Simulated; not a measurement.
# LiH (001) on SrIrO3(001): work function and capacitance

How does LiH (001) on SrIrO3(001) act as a gate dielectric or work-function layer?

Calculated with an electronic-structure code; plane-wave DFT, LDA, built-in PAW, in the first sound run; inputs show where later runs differ.

Most raw output is cut from this account.

## Step 1: The starting structure

The cell holds 15 atoms: 3 Sr, 9 O and 3 Ir. Cell: a = 4.080 Å, b = 4.080 Å, c = 27.622 Å, α = 90.0°, β = 90.0°, γ = 90.0°. Vacuum lies along c.

## Step 2: The bare metal

The metal alone, strained to the film's lattice, gives the work function from which the change is counted. The dipole correction removes the false field that a one-sided slab makes across the periodic vacuum, so each face gets a flat vacuum level of its own.

Contents of input.yaml:

```yaml
crystal:
  lattice:
    - [4.0800000039, 0.0, 0.0]
    - [0.0, 4.0800000039, 0.0]
    - [0.0, 0.0, 27.6224718662]
  atoms:
    - { symbol: Sr, position: [0.0, 0.0, 0.3258216732] }
    - { symbol: O, position: [0.5, 0.5, 0.3258216732] }
    - { symbol: Ir, position: [0.5, 0.5, 0.3954930039] }
    - { symbol: O, position: [0.0, 0.5, 0.3954930039] }
    - { symbol: O, position: [0.5, 0.0, 0.3954930039] }
    - { symbol: Sr, position: [0.0, 0.0, 0.4651643346] }
    - { symbol: O, position: [0.5, 0.5, 0.4651643346] }
    - { symbol: Ir, position: [0.5, 0.5, 0.5348356654] }
    - { symbol: O, position: [0.0, 0.5, 0.5348356654] }
    - { symbol: O, position: [0.5, 0.0, 0.5348356654] }
    - { symbol: Sr, position: [0.0, 0.0, 0.6045069961] }
    - { symbol: O, position: [0.5, 0.5, 0.6045069961] }
    - { symbol: Ir, position: [0.5, 0.5, 0.6741783268] }
    - { symbol: O, position: [0.0, 0.5, 0.6741783268] }
    - { symbol: O, position: [0.5, 0.0, 0.6741783268] }
kpoints:
  mp_grid: { grid: [8, 8, 1] }
hamiltonian:
  xc: lda
scf:
  occupations: { method: fermi_dirac, width: 0.1 }
  convergence: { dr2_threshold: 1.0e-09 }
efield:
  axis: 3
  dipole_correction: true
  ramp_position: 0.97
  ramp_width: 0.06
relax:
  f_tol: 0.005
  max_steps: 90
  constraints: [{ sites: [0, 1, 2, 3, 4] }]
output:
  write_potential: true
  write_density: true
  volumetric_format: npy
```

Started as:

```console
$ dft run input.yaml --threads 4 --pin off --max-ram 12288MiB --backend cpu --events-out ev --progress --plain --runs-dir out
```

Wall time 2.8 min (4 threads of Arm Neoverse V1, shared host); peak memory 1.2 GiB; 11 min of CPU time.

This run has no spin polarisation although its electron count is odd.

Step by step:

| step | energy less that of the first step (eV) | largest force component (eV/Å) |
| --- | --- | --- |
| 1 | 0.0000 | 0.5961 |
| 2 | -0.0930 | 0.2236 |
| 3 | -0.1138 | 0.3312 |
| 4 | -0.1303 | 0.1443 |
| 5 | -0.1382 | 0.0844 |
| 6 | -0.1403 | 0.0275 |
| 7 | -0.1404 | 0.0163 |
| 8 | -0.1405 | 0.0077 |
| 9 | -0.1405 | 0.0011 |

Forces are held to the 8 operations that the run works with; a distortion that breaks them can't arise in this run.

The atoms that moved most (Å):

| atom | dx | dy | dz | length |
| --- | --- | --- | --- | --- |
| Sr11 | 0.000 | 0.000 | 0.191 | 0.191 |
| O14 | 0.000 | 0.000 | -0.183 | 0.183 |
| O15 | 0.000 | 0.000 | -0.183 | 0.183 |
| O9 | 0.000 | 0.000 | -0.173 | 0.173 |
| O10 | 0.000 | 0.000 | -0.173 | 0.173 |
| O12 | 0.000 | 0.000 | -0.108 | 0.108 |
| Ir13 | 0.000 | 0.000 | -0.089 | 0.089 |
| Ir8 | 0.000 | 0.000 | -0.063 | 0.063 |

Numbers from this step:

```yaml
energy_at_zero_smearing: -50317.8099 eV
work_function_upper_face: 5.354 eV
work_function_lower_face: 1.782 eV
dipole_along_the_normal: -0.3287 e·Å
step_between_the_vacuum_levels: 3.573 eV
```

Running mean over 3.849 and then 2.04 Å of the planar mean; the ramp of the sawtooth is left out. The electron's electrostatic potential energy less the Fermi level by z:

z (Å), electron's electrostatic potential energy less the Fermi level (eV) and a bar from the least value:
```
        4       1.77 ######################
        5       1.72 ######################
        6       1.28 #####################
        7      -0.71 ################
        8      -3.23 ###########
        9      -5.69 #####
       10      -7.52 #
       11      -7.79 
       12      -7.93 
       13      -7.98 
       14      -7.65 #
       15      -7.46 #
       16      -7.61 #
       17      -7.57 #
       18      -6.28 ####
       19      -3.23 ###########
       20       0.66 ###################
       21       3.83 ###########################
       22       5.23 ##############################
       23       5.35 ##############################
       24       5.35 ##############################
```

The relaxation took 9 steps and lowered the energy by 0.14 eV; the largest force on the free atoms ends at 0.0011 eV/Å.

The work function of the upper face is 5.35 eV.

## Step 3: Film on the metal, relaxed, 19 atoms, units 1

System of this step: 1 unit of LiH (001) on SrIrO3(001). The cell holds 19 atoms: 3 Sr, 9 O, 3 Ir, 2 Li and 2 H. Its edges and angles: a = 4.080 Å, b = 4.080 Å, c = 29.622 Å, α = 90.0°, β = 90.0°, γ = 90.0°. Regions: metal, 15 atoms (3 Sr, 9 O and 3 Ir); film, 4 atoms (2 Li and 2 H). Vacuum lies along c.

The structure is relaxed first, because levels and dipoles at a surface follow the positions of the outer atoms.

input.yaml, the sections that differ from step 2:

```yaml
crystal:
  lattice:
    - [4.0800000039, 0.0, 0.0]
    - [0.0, 4.0800000039, 0.0]
    - [0.0, 0.0, 29.6224718662]
  atoms:
    - { symbol: Sr, position: [0.0, 0.0, 0.303823396] }
    - { symbol: O, position: [0.5, 0.5, 0.303823396] }
    - { symbol: Ir, position: [0.5, 0.5, 0.3687907755] }
    - { symbol: O, position: [0.0, 0.5, 0.3687907755] }
    - { symbol: O, position: [0.5, 0.0, 0.3687907755] }
    - { symbol: Sr, position: [0.0, 0.0, 0.4337581551] }
    - { symbol: O, position: [0.5, 0.5, 0.4337581551] }
    - { symbol: Ir, position: [0.5, 0.5, 0.4987255347] }
    - { symbol: O, position: [0.0, 0.5, 0.4987255347] }
    - { symbol: O, position: [0.5, 0.0, 0.4987255347] }
    - { symbol: Sr, position: [0.0, 0.0, 0.5636929142] }
    - { symbol: O, position: [0.5, 0.5, 0.5636929142] }
    - { symbol: Ir, position: [0.5, 0.5, 0.6286602938] }
    - { symbol: O, position: [0.0, 0.5, 0.6286602938] }
    - { symbol: O, position: [0.5, 0.0, 0.6286602938] }
    - { symbol: Li, position: [0.5, 0.0, 0.696176604] }
    - { symbol: Li, position: [0.0, 0.5, 0.696176604] }
    - { symbol: H, position: [0.5, 0.5, 0.696176604] }
    - { symbol: H, position: [0.0, 0.0, 0.696176604] }
# kpoints, hamiltonian, scf, efield, relax, output: as in step 2
```

Wall time 3.4 min (4 threads); peak memory 1.4 GiB.

Relaxation path:

| step | energy less that of the first step (eV) | largest force component (eV/Å) |
| --- | --- | --- |
| 1 | 0.0000 | 2.5535 |
| 2 | -0.6797 | 2.2945 |
| 3 | -0.9447 | 3.9254 |
| 4 | -1.2594 | 0.8561 |
| 5 | -1.2894 | 0.2852 |
| 6 | -1.2933 | 0.0420 |
| 7 | -1.2936 | 0.0180 |
| 8 | -1.2936 | 0.0268 |
| 9 | -1.2936 | 0.0029 |

The run keeps the 8 symmetry operations that it works with, so distortions that break them were not tested.

The atoms that moved most (Å):

| atom | dx | dy | dz | length |
| --- | --- | --- | --- | --- |
| Li17 | 0.000 | 0.000 | -0.424 | 0.424 |
| Li16 | 0.000 | 0.000 | -0.424 | 0.424 |
| H18 | 0.000 | 0.000 | -0.410 | 0.410 |
| O15 | 0.000 | 0.000 | -0.337 | 0.337 |
| O14 | 0.000 | 0.000 | -0.337 | 0.337 |
| O10 | 0.000 | 0.000 | -0.187 | 0.187 |
| O9 | 0.000 | 0.000 | -0.187 | 0.187 |
| O12 | 0.000 | 0.000 | -0.130 | 0.130 |

This step gave:

| Property | Result |
| --- | --- |
| energy at zero smearing | -50757.1619 eV |
| work function, upper face | 4.475 eV |
| work function, lower face | 1.731 eV |
| dipole along the normal | -0.2525 e·Å |
| step between the vacuum levels | 2.744 eV |

Running mean over 3.849 and then 2.04 Å of the planar mean; the ramp of the sawtooth is left out. The electron's electrostatic potential energy less the Fermi level by z:

| z (Å) | electron's electrostatic potential energy less the Fermi level (eV) |
| --- | --- |
| 4 | 1.72 |
| 5 | 1.67 |
| 6 | 1.23 |
| 7 | -0.759 |
| 8 | -3.27 |
| 9 | -5.73 |
| 10 | -7.58 |
| 11 | -7.88 |
| 12 | -8.02 |
| 13 | -8.06 |
| 14 | -7.81 |
| 15 | -7.61 |
| 16 | -7.54 |
| 17 | -7.42 |
| 18 | -6.87 |
| 19 | -5.35 |
| 20 | -2.59 |
| 21 | 0.330 |
| 22 | 2.56 |
| 23 | 3.91 |
| 24 | 4.42 |
| 25 | 4.47 |
| 26 | 4.47 |

The relaxation took 9 steps and lowered the energy by 1.3 eV; the largest force on the free atoms ends at 0.0029 eV/Å.

The work function is now 4.48 eV, -0.88 eV from the bare metal.

## Step 4: Atoms held, 19 atoms, units 1, field 0.1 V/Å

A sawtooth potential applies the field, turning back in the middle of the vacuum. With the dipole correction the typed value is the field outside the slab. The induced dipole is small, so the SCF threshold is tight.

Contents of input.yaml:

```yaml
crystal:
  lattice:
    - [4.0800000039, 0.0, 0.0]
    - [0.0, 4.0800000039, 0.0]
    - [0.0, 0.0, 29.6224718662]
  atoms:
    - { symbol: Sr, position: [0.0, 0.0, 0.303823396] }
    - { symbol: O, position: [0.5, 0.5, 0.303823396] }
    - { symbol: Ir, position: [0.5, 0.5, 0.3687907755] }
    - { symbol: O, position: [0.0, 0.5, 0.3687907755] }
    - { symbol: O, position: [0.5, 0.0, 0.3687907755] }
    - { symbol: Sr, position: [0.0, 0.0, 0.4344930688] }
    - { symbol: O, position: [0.5, 0.5, 0.432893758] }
    - { symbol: Ir, position: [0.5, 0.5, 0.4963525082] }
    - { symbol: O, position: [0.0, 0.5, 0.4924170447] }
    - { symbol: O, position: [0.5, 0.0, 0.4924170447] }
    - { symbol: Sr, position: [0.0, 0.0, 0.5654988354] }
    - { symbol: O, position: [0.5, 0.5, 0.5592901481] }
    - { symbol: Ir, position: [0.5, 0.5, 0.6280233694] }
    - { symbol: O, position: [0.0, 0.5, 0.6172714901] }
    - { symbol: O, position: [0.5, 0.0, 0.6172714901] }
    - { symbol: Li, position: [0.5, 0.0, 0.6818706094] }
    - { symbol: Li, position: [0.0, 0.5, 0.6818706094] }
    - { symbol: H, position: [0.5, 0.5, 0.6823490689] }
    - { symbol: H, position: [0.0, 0.0, 0.6994858014] }
kpoints:
  mp_grid: { grid: [8, 8, 1] }
hamiltonian:
  xc: lda
scf:
  occupations: { method: fermi_dirac, width: 0.1 }
  convergence: { dr2_threshold: 1.0e-10 }
efield:
  axis: 3
  dipole_correction: true
  ramp_position: 0.9513
  ramp_width: 0.0606
  amplitude: 0.1
output:
  write_potential: true
  write_density: true
  volumetric_format: npy
```

The job ended after 58 s (4 threads; peak memory 1.6 GiB; 3.8 min of CPU time).

This step gave:

* energy at zero smearing: -50757.1423 eV
* dipole along the normal: -0.1074 e·Å

The dipole is -0.107 e·Å.

## Step 5: Single point, 19 atoms, units 1, field -0.1 V/Å

input.yaml, as its differences from that of step 4:

```diff
@@ -37,3 +37,3 @@
   ramp_width: 0.0606
-  amplitude: 0.1
+  amplitude: -0.1
 output:
```

Run time: 60 s. Hardware: 4 threads; peak memory 1.6 GiB; 4 min of CPU time.

Numbers from this step:

| Property | Result |
| --- | --- |
| energy at zero smearing | -50757.1952 eV |
| dipole along the normal | -0.3884 e·Å |

The dipole is -0.388 e·Å.

## Step 6: Field on, atoms free, 19 atoms, units 1, field 0.1 V/Å

Now the atoms may follow the field. A weak field makes forces of meV/Å to tens of meV/Å, so the force tolerance is set well below the usual one.

input.yaml, as its differences from that of step 5:

```diff
@@ -37,3 +37,7 @@
   ramp_width: 0.0606
-  amplitude: -0.1
+  amplitude: 0.1
+relax:
+  f_tol: 0.001
+  max_steps: 60
+  constraints: [{ sites: [0, 1, 2, 3, 4] }]
 output:
```

The job ended after 2.5 min (4 threads; peak memory 1.4 GiB; 9.8 min of CPU time).

The steps of the relaxation:

| step | energy less that of the first step (eV) | largest force component (eV/Å) |
| --- | --- | --- |
| 1 | 0.0000 | 0.0250 |
| 2 | 0.0009 | 0.0628 |
| 3 | -0.0002 | 0.0065 |
| 4 | -0.0002 | 0.0023 |
| 5 | -0.0002 | 0.0021 |
| 6 | -0.0002 | 0.0009 |

Relaxation step 2 was tried and not accepted.

Forces are held to the 8 operations that the run works with; a distortion that breaks them can't arise in this run.

The relaxed structure:

```xyz
19
Lattice="4.0800 0.0000 0.0000 0.0000 4.0800 0.0000 0.0000 0.0000 29.6225" Properties=species:S:1:pos:R:3
Sr    0.0000    0.0000    9.0000
O     2.0400    2.0400    9.0000
Ir    2.0400    2.0400   10.9245
O     0.0000    2.0400   10.9245
O     2.0400    0.0000   10.9245
Sr    0.0000    0.0000   12.8705
O     2.0400    2.0400   12.8234
Ir    2.0400    2.0400   14.7031
O     0.0000    2.0400   14.5859
O     2.0400    0.0000   14.5859
Sr    0.0000    0.0000   16.7534
O     2.0400    2.0400   16.5672
Ir    2.0400    2.0400   18.6037
O     0.0000    2.0400   18.2856
O     2.0400    0.0000   18.2856
Li    2.0400    0.0000   20.2018
Li    0.0000    2.0400   20.2018
H     2.0400    2.0400   20.2125
H     0.0000    0.0000   20.7110
```

This step gave:

```yaml
energy_at_zero_smearing: -50757.1425 eV
dipole_along_the_normal: -0.1034 e·Å
```

The relaxation took 6 steps and lowered the energy by 2.0e-4 eV; the largest force on the free atoms ends at 8.5e-4 eV/Å.

The dipole is -0.103 e·Å.

## Step 7: Field on, atoms free, 19 atoms, units 1, field -0.1 V/Å

The opposite sign, again from the field-free geometry; the difference of the two cancels what relaxes without a field.

input.yaml, as its differences from that of step 6:

```diff
@@ -37,3 +37,3 @@
   ramp_width: 0.0606
-  amplitude: 0.1
+  amplitude: -0.1
 relax:
```

The job ended after 2.6 min (4 threads; peak memory 1.4 GiB; 10 min of CPU time).

The steps of the relaxation:

| step | energy less that of the first step (eV) | largest force component (eV/Å) |
| --- | --- | --- |
| 1 | 0.0000 | 0.0250 |
| 2 | 0.0010 | 0.0664 |
| 3 | -0.0002 | 0.0062 |
| 4 | -0.0002 | 0.0030 |
| 5 | -0.0002 | 0.0024 |
| 6 | -0.0002 | 0.0008 |

Relaxation step 2 was tried and not accepted.

The run keeps the 8 symmetry operations that it works with, so distortions that break them were not tested.

The atoms that moved most (Å):

| atom | dx | dy | dz | length |
| --- | --- | --- | --- | --- |
| H19 | 0.000 | 0.000 | 0.010 | 0.010 |

Final coordinates:

```cif
data_structure
_symmetry_space_group_name_H-M 'P 1'
_symmetry_Int_Tables_number 1
_cell_length_a 4.0800
_cell_length_b 4.0800
_cell_length_c 29.6225
_cell_angle_alpha 90.000
_cell_angle_beta 90.000
_cell_angle_gamma 90.000
_cell_volume 493.11
loop_
_atom_site_label
_atom_site_type_symbol
_atom_site_fract_x
_atom_site_fract_y
_atom_site_fract_z
_atom_site_occupancy
Sr1 Sr 0.00000 0.00000 0.30382 1
O2 O 0.50000 0.50000 0.30382 1
Ir3 Ir 0.50000 0.50000 0.36879 1
O4 O 0.00000 0.50000 0.36879 1
O5 O 0.50000 0.00000 0.36879 1
Sr6 Sr 0.00000 0.00000 0.43448 1
O7 O 0.50000 0.50000 0.43290 1
Ir8 Ir 0.50000 0.50000 0.49636 1
O9 O 0.00000 0.50000 0.49245 1
O10 O 0.50000 0.00000 0.49245 1
Sr11 Sr 0.00000 0.00000 0.56544 1
O12 O 0.50000 0.50000 0.55931 1
Ir13 Ir 0.50000 0.50000 0.62802 1
O14 O 0.00000 0.50000 0.61726 1
O15 O 0.50000 0.00000 0.61726 1
Li16 Li 0.50000 0.00000 0.68177 1
Li17 Li 0.00000 0.50000 0.68177 1
H18 H 0.50000 0.50000 0.68236 1
H19 H 0.00000 0.00000 0.69984 1
```

Numbers from this step:

| Item | Value |
| --- | --- |
| energy at zero smearing | -50757.1955 eV |
| dipole along the normal | -0.3926 e·Å |

The relaxation took 6 steps and lowered the energy by 2.1e-4 eV; the largest force on the free atoms ends at 7.8e-4 eV/Å.

The dipole is -0.393 e·Å.

(Part 1 of 3 ends here.)

[Logs are printed without paths, hosts, clocks, repeated set-up lines and the standing remarks that a program may print on its own settings, such as how far it seeks lower states.]

[Hosts, paths, dates, database ids (printed as entryN), source tags and the programs' standing remarks are cut or masked in the printed files.]

[Maps of the electrostatic potential energy from the program leave out the sawtooth potential of an applied field or a dipole correction, so their vacuum need not be flat; planar profiles and work functions include it.]
